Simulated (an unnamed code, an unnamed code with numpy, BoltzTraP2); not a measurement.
# What limits the mobility in NaTlF2 (invented, CuAu-ordered zincblende type)

Aim: how strongly do carriers in NaTlF2 (invented, CuAu-ordered zincblende type) couple to the lattice, and what mobility can be expected? The cell was relaxed beforehand at this level; its volume lies 12.6 % under that of the starting entry.

Program: the unnamed code. Level of theory: DFT LDA, scalar-relativistic, plane waves, PAW. Results are calculated unless marked as measured.

Report form: the programs' logs are mostly left out.

### Step 1. Set-up

The structure is tetragonal, space group P-4m2 (No. 115). The conventional cell has a = 3.688 Å, b = 3.688 Å, c = 5.717 Å, α = 90.00°, β = 90.00°, γ = 90.00°. Nearest to Na lie 4 F at 2.17 Å. Nearest to Tl lie 4 F at 2.52 Å. F has 2 Na at 2.17 Å and 2 Tl at 2.52 Å nearest. Farther neighbours and most contacts between anions are not listed.

### Step 2. Tight relaxation

The runs that follow take small differences, which need a base closer to rest than an ordinary relaxation gives.

The input, input.yaml:

```yaml
crystal:
  lattice:
    - [3.6882508104, 0.0, 0.0]
    - [0.0, 3.6882508104, 0.0]
    - [0.0, 0.0, 5.7170091908]
  atoms:
    - { symbol: Na, position: [0.0, 0.0, 0.0] }
    - { symbol: Tl, position: [0.5, 0.5, 0.5] }
    - { symbol: F, position: [0.0, 0.5, 0.2007173568] }
    - { symbol: F, position: [0.5, 0.0, 0.7992826432] }
kpoints:
  mp_grid: { grid: [8, 8, 6] }
hamiltonian:
  xc: lda
scf:
  occupations: { method: fixed }
output:
  forces: true
  stress: true
  eigenvalues: true
relax:
  adjacent_minimum: "off"
  f_tol: 0.001
  max_steps: 60
  cell: { stress_tol: 0.01 }
```

The run is started by

```sh
$ dft run input.yaml --threads 2 --pin off --max-ram 5120MiB --backend cpu --events-out ev --progress --plain --runs-dir out
```

Wall time 32 s (2 threads of Arm Neoverse V2, shared host); peak memory 0.41 GiB.

Relaxation path:

| step | energy less that of the first step (eV) | largest force component (eV/Å) | pressure (GPa) | volume (Å³) |
| --- | --- | --- | --- | --- |
| 1 | 0.0000 | 0.0028 | -0.01 | 77.77 |
| 2 | -0.0001 | 0.0009 | 0.00 | 77.75 |
| 3 | -0.0003 | 0.0003 | 0.01 | 77.70 |
| 4* | -0.0001 | 0.0003 | 0.00 | 77.70 |
| 5 | -0.0002 | 0.0002 | 0.00 | 77.68 |
| 6* | -0.0001 | 0.0001 | 0.00 | 77.68 |
| 7 | -0.0002 | 0.0002 | 0.00 | 77.66 |
| 8* | 0.0000 | 0.0002 | 0.00 | 77.66 |

Relaxation steps marked * repeat the geometry before them on a plane-wave basis chosen anew for their cell, so energy and pressure can jump there.

Forces are held to the 8 operations that the run works with; a distortion that breaks them can't arise in this run.

| conventional cell, symmetrised | before | after | change |
| --- | --- | --- | --- |
| a (Å) | 3.688 | 3.672 | -0.4 % |
| b (Å) | 3.688 | 3.672 | -0.4 % |
| c (Å) | 5.717 | 5.759 | +0.7 % |
| volume (Å³/atom) | 19.44 | 19.42 | -0.1 % |

Final coordinates:

```xyz
4
Lattice="3.6722 0.0000 0.0000 0.0000 3.6722 0.0000 0.0000 0.0000 5.7592" Properties=species:S:1:pos:R:3 pbc="T T T"
Na    0.0000    0.0000    0.0000
Tl    1.8361    1.8361    2.8796
F     0.0000    1.8361    1.1596
F     1.8361    0.0000    4.5996
```

Numbers from this step:

| Item | Value |
| --- | --- |
| free energy | -14203.3252 eV |
| pressure | -0.001795 GPa |
| energy per atom | -3550.8313 eV |
| volume per atom | 19.42 Å³ |
| VBM k | -0.5, -0.5, -0.5 |
| CBM k | 0, -0.5, 0 |
| gap on the ground-state mesh | 2.164 eV |
| direct gap on the ground-state mesh | 2.987 eV |

### Step 3. Curvature at the band edges

The curvature is taken from levels at small steps around each extremum, in 13 directions and at two step lengths.

The input, input.yaml:

```yaml
crystal:
  lattice:
    - [3.6722013374, 0.0, 0.0]
    - [0.0, 3.6722013374, 0.0]
    - [0.0, 0.0, 5.7591802613]
  atoms:
    - { symbol: Na, position: [0.0, 0.0, 0.0] }
    - { symbol: Tl, position: [0.5, 0.5, 0.5] }
    - { symbol: F, position: [0.0, 0.5, 0.201350438] }
    - { symbol: F, position: [0.5, 0.0, 0.798649562] }
kpoints:
  mp_grid: { grid: [8, 8, 6] }
hamiltonian:
  xc: lda
scf:
  occupations: { method: gaussian, width: 0.01 }
  n_extra_bands: 10
output:
  eigenvalues: true
  eigenstates:
    kpoints:
      - [0.0, -0.5, 0.0]
      - [0.004675592, -0.5, 0.0]
      - [0.0, -0.495324408, 0.0]
      - [0.0, -0.5, 0.007332816]
      - [0.003306143, -0.496693857, 0.0]
      - [0.003306143, -0.503306143, 0.0]
      - [0.003306143, -0.5, 0.005185084]
      - [0.003306143, -0.5, -0.005185084]
      [... 151 more points cut here ...]
checkpoint:
  read: start.run
  write: ck
  compress: false
  write_wavefunctions: false
  write_every: 100000
```

Elapsed: 15 s, on 2 threads; peak memory 0.41 GiB; 29 s of CPU time.

This step gave:

| Quantity | Value |
| --- | --- |
| gap | 2.164 eV |
| least direct gap at the extrema | 2.987 eV |

Principal masses from central differences at 0.008 and 0.03 1/Å; none where several bands meet, where no mass tensor could be fitted or where the gap at the point is too small for a parabola. Band extrema:

| band | point | k1 | k2 | k3 | valleys in the zone | degeneracy | E - E_VBM (eV) | direct gap there (eV) | m1 (m_e) | m2 (m_e) | m3 (m_e) | DOS mass of one valley (m_e) | conductivity mass (m_e) | non-parabolicity (1/eV) |
| --- | --- | --- | --- | --- | --- | --- | --- | --- | --- | --- | --- | --- | --- | --- |
| conduction | X | 0 | -0.5 | 0 | 2 | 1 | 2.164 | 2.987 | 0.294 | 1.48 | 2.67 | 1.05 | 0.674 | - |
| conduction | Z | 0 | 0 | -0.5 | 1 | 1 | 2.461 | 3.871 | 0.381 | 0.566 | 0.566 | 0.496 | 0.487 | - |
| valence | A | -0.5 | -0.5 | -0.5 | 1 | 1 | 0 | 3.573 | 0.823 | 0.823 | 4.12 | 1.41 | 1.12 | - |

The refined gap is 2.164 eV, within a few meV of the value on the ground-state mesh. Spin–orbit coupling is left out, and with these heavy atoms it can move the edges and change the masses.

### Step 4. Deformation potentials

Levels of different cells share no zero. Differences between bands need none; single edges are taken against the potential at the nuclei and a deep semicore band.

This step: DFT LDA, scalar-relativistic, plane waves, PAW (unnamed code with numpy post-processing).

Numbers from this step:

```yaml
modulus_for_uniform_scaling_voigt: 36.5 GPa
conduction_volume_potential: 2.811 eV, from the deepest semicore band
valence_volume_potential: -1.011 eV, from the deepest semicore band
longitudinal_constants: 42.1, 42.1, 48.2 GPa, along x, y and z of the run's Cartesian frame, ions relaxed
effective_acoustic_potentials: 3.06, 0.92 eV, electrons and holes, as the scattering model takes them: the volume part, with a shear part where a uniaxial potential or b and d were obtained; below cubic symmetry the r.m.s. over the strain directions that were run, each counted once
bulk_modulus: 32 GPa
volume_deformation_potential_of_the_gap: 3.822 eV, dE_gap/dlnV
pressure_coefficient_of_the_gap: -190 meV/GPa
```

Central differences at +-0.005; hydro per unit volume strain; mean over a degenerate set; potential at the nuclei: smooth potential under a Gaussian of 0.2 Å, mean over atoms; neither reference gives absolute potentials. Deformation, by row:

| strain | band | point | kx (Å⁻¹) | ky (Å⁻¹) | kz (Å⁻¹) | dE/d(strain), from the electrostatic potential at the nuclei (eV) | the same from the deepest semicore band (eV) | lowest branch less the mean (eV) | highest branch less the mean (eV) |
| --- | --- | --- | --- | --- | --- | --- | --- | --- | --- |
| hydro | conduction | X | 0 | -0.856 | 0 | 0.411 | 2.811 | - | - |
| hydro | conduction | Z | 0 | 0 | -0.545 | -0.864 | 1.536 | - | - |
| hydro | valence | A | -0.856 | -0.856 | -0.545 | -3.411 | -1.011 | - | - |
| xx | conduction | X | 0 | -0.856 | 0 | 0.782 | 3.346 | - | - |
| xx | conduction | X | -0.856 | 0 | 0 | 2.483 | 5.047 | - | - |
| xx | conduction | Z | 0 | 0 | -0.545 | -0.798 | 1.766 | - | - |
| xx | valence | A | -0.856 | -0.856 | -0.545 | -3.214 | -0.65 | - | - |
| zz | conduction | X | 0 | -0.856 | 0 | -1.647 | 0.648 | - | - |
| zz | conduction | Z | 0 | 0 | -0.545 | -0.966 | 1.329 | - | - |
| zz | valence | A | -0.856 | -0.856 | -0.545 | -3.417 | -1.121 | - | - |

One per cent more volume, by uniform scaling, moves the gap of 2.16 eV by +38 meV.

### Step 5. Linear response at Γ

Polar scattering is set by the two dielectric constants and the longitudinal optical modes, which linear response at the zone centre gives.

This step: DFT LDA, scalar-relativistic, plane waves, PAW (unnamed code).

input.yaml, the sections that differ from step 3:

```yaml
scf:
  occupations: { method: fixed }
output:
  eigenvalues: true
phonons:
  method: dfpt
  dielectric: true
  rigid_motions: translations
# crystal, kpoints, hamiltonian: as in step 3
# checkpoint: removed
```

Elapsed: 2.5 min, on 2 threads; peak memory 1.4 GiB; 4.9 min of CPU time.

This step gave:

```
point group : -42m
```

ε∞:

```
3.29 0.00 0.00
0.00 3.29 0.00
0.00 0.00 2.62
```

ε₀ (ions relaxed, fixed cell):

```
9.66 0.00 0.00
0.00 9.66 0.00
0.00 0.00 5.98
```

Born charge (rows field, columns displacement) (e), principal values of the symmetric part by kind of site:

| atom | atoms with these values | low | middle | high | mean |
| --- | --- | --- | --- | --- | --- |
| Na1 | 1 | 1.00 | 1.00 | 1.29 | 1.10 |
| Tl2 | 1 | 1.30 | 1.30 | 1.53 | 1.38 |
| F3 | 2 | -1.75 | -1.41 | -0.56 | -1.24 |

In full for Na1:

```
1.00 0.00 0.00
0.00 1.00 0.00
0.00 0.00 1.29
```

Transverse modes. Infrared lines, with heights relative to the strongest:

| position (cm⁻¹) | label | IR intensity ((D/A)^2/amu), degenerate modes summed, relative |
| --- | --- | --- |
| 52 | E | 6.5 |
| 163 | E | 100 |
| 171 | B2 | 15 |
| 257 | B2 | 82 |
| 289 | A1 | 0.0 |
| 300 | E | 46 |

No LO-TO term; unit eigenvectors of the mass-weighted matrix. Modes at Γ, with each element's share of the kinetic energy:

| mode | frequency (cm⁻¹) | symmetry | Na % | Tl % | F % |
| --- | --- | --- | --- | --- | --- |
| 1 | 0.0 | - | 9 | 77 | 14 |
| 2 | 0.0 | - | 9 | 77 | 14 |
| 3 | 0.0 | - | 9 | 77 | 14 |
| 4 | 51.9 | E | 43 | 13 | 44 |
| 5 | 51.9 | E | 43 | 13 | 44 |
| 6 | 162.9 | E | 1 | 10 | 89 |
| 7 | 162.9 | E | 1 | 10 | 89 |
| 8 | 171.2 | B2 | 30 | 23 | 47 |
| 9 | 257.1 | B2 | 61 | 0 | 39 |
| 10 | 289.4 | A1 | 0 | 0 | 100 |
| 11 | 300.2 | E | 47 | 0 | 53 |
| 12 | 300.2 | E | 47 | 0 | 53 |

Displacements in mode 4 (51.9 cm⁻¹), the largest set to 1:
```
Na1  0.49  0.94  0.00
Tl2 -0.09 -0.17  0.00
F3  -0.16  1.00  0.00
F4   0.53 -0.30  0.00
```

Displacements in mode 11 (300.2 cm⁻¹), the largest set to 1:
```
Na1  0.00 -0.87  0.00
Tl2  0.00  0.00  0.00
F3   0.00  1.00  0.00
F4   0.00  0.08  0.00
```

The ions raise the dielectric constant from 3.07 to 8.43, as means over the axes. At Γ itself the modes leave out the LO-TO term; with it the longitudinal polar modes lie above their transverse partners.

### Step 6. Models fed with these numbers

The masses and dielectric data now enter closed formulas: Feynman's polaron for polar coupling.

This step: DFT LDA, scalar-relativistic, plane waves, PAW (unnamed code with numpy post-processing).

Isotropic Froehlich model, one effective LO mode; binding, v, w, mass and radius near 0 K, while the mobility takes v and w at 300 K. Polarons, by row:

| carrier | Froehlich alpha | alpha hw (meV) | Feynman binding energy (meV) | v | w | model mass v²/w² (band masses) | radius (Å) | Hellwarth mobility at 300 K (cm²/Vs) |
| --- | --- | --- | --- | --- | --- | --- | --- | --- |
| electron | 4.14 | 149 | 160 | 3.68 | 2.28 | 2.61 | 11.5 | 5.14 |
| hole | 4.79 | 173 | 188 | 3.93 | 2.13 | 3.4 | 9.01 | 2.2 |

Polar modes alone. Table of electron mobility, Hellwarth polaron by temperature:

| temperature (K) | electron mobility, Hellwarth polaron (cm²/Vs) |
| --- | --- |
| 100 | 41.2 |
| 150 | 13.5 |
| 200 | 8.09 |
| 300 | 5.14 |
| 400 | 4.24 |
| 500 | 3.8 |
| 700 | 3.36 |

Polar modes alone. The hole mobility, Hellwarth polaron by temperature:

| temperature (K) | hole mobility, Hellwarth polaron (cm²/Vs) |
| --- | --- |
| 100 | 18 |
| 150 | 5.8 |
| 200 | 3.43 |
| 300 | 2.2 |
| 400 | 1.85 |
| 500 | 1.69 |
| 700 | 1.53 |

Formulas: α = (e²/4πε₀ħ)(1/ε∞ − 1/ε₀)√(m/2ħω) with the density-of-states mass of one valley; Feynman's variational v and w at temperature (Ōsaka), with Hellwarth's mobility on the conductivity mass; acoustic rate ∝ D² kT g(E)/C; Brooks–Herring impurities; elastic rates added at each energy, and the polar term solved with its in-scattering on Rode's ladder of energies E ± ħω; hydrogenic level 13.6 eV · m/ε₀² on the conductivity mass.

The models took:

| Quantity | Value |
| --- | --- |
| masses from | DFT LDA, scalar-relativistic, plane waves, PAW  |
| coupling from | DFT LDA, scalar-relativistic, plane waves, PAW  |
| ε∞ | 3.065  |
| ε static | 8.433  |
| LO energy | 36.06 meV, effective (Hellwarth-Biaggio B) |
| longitudinal modulus | 44.1 GPa |
| potential reference | deepest semicore band  |
| electron DOS mass | 1.05 m_e, one valley and band |
| electron conductivity mass | 0.674 m_e |
| electron valleys or bands | 2  |
| hole DOS mass | 1.41 m_e, one valley and band |
| hole conductivity mass | 1.12 m_e |
| hole valleys or bands | 1  |

### Step 7. What came out

| Item | Value |
| --- | --- |
| electron polaron | α = 4.14, binding 160 meV, Hellwarth mobility (polar modes) 5.14 cm²/Vs at 300 K |
| hole polaron | α = 4.79, binding 188 meV, Hellwarth mobility (polar modes) 2.2 cm²/Vs at 300 K |

What this shows: Both carriers couple with intermediate strength, and form large polarons of raised mass. No relaxation-time mobility is given for the electron: its polar coupling is too strong for a scattering picture. No relaxation-time mobility is given for the hole: its polar coupling is too strong for a scattering picture. The continuum model cannot tell whether a carrier traps itself on a few atoms, as holes do in many halides and oxides. The pressure coefficient in the table follows from the strain along each axis, since pressure strains this cell unevenly. The masses differ strongly by direction, which one averaged mobility hides. These are closed-form models on parabolic, isotropic bands, good for trends. They leave out intervalley, optical deformation and piezoelectric scattering, so where polar coupling is weak the mobilities can be several times too high, for holes up to ten times. Semilocal functionals usually give gaps that are too small, and light masses that are too light along with them. Spin–orbit coupling is left out, which can shift and split bands of the heavier elements. The structure was built on a prototype and is not known to exist; its stability against other structures was not tested. Heavy hole masses rest on level differences of a few meV, which the changing plane-wave count disturbs at this cutoff; they can be off by a quarter. Below cubic symmetry pressure strains the axes unequally, so the pressure coefficient is built from the potentials along the axes and differs from −a/B.

[Launcher and loader lines and one remark on files are left out of these logs.]

[Logs are printed without paths, hosts, clocks, repeated set-up lines and the standing remarks that a program may print on its own settings, such as how far it seeks lower states.]

[Hosts, paths, dates, database ids (printed as entryN), source tags and the programs' standing remarks are cut or masked in the printed files.]
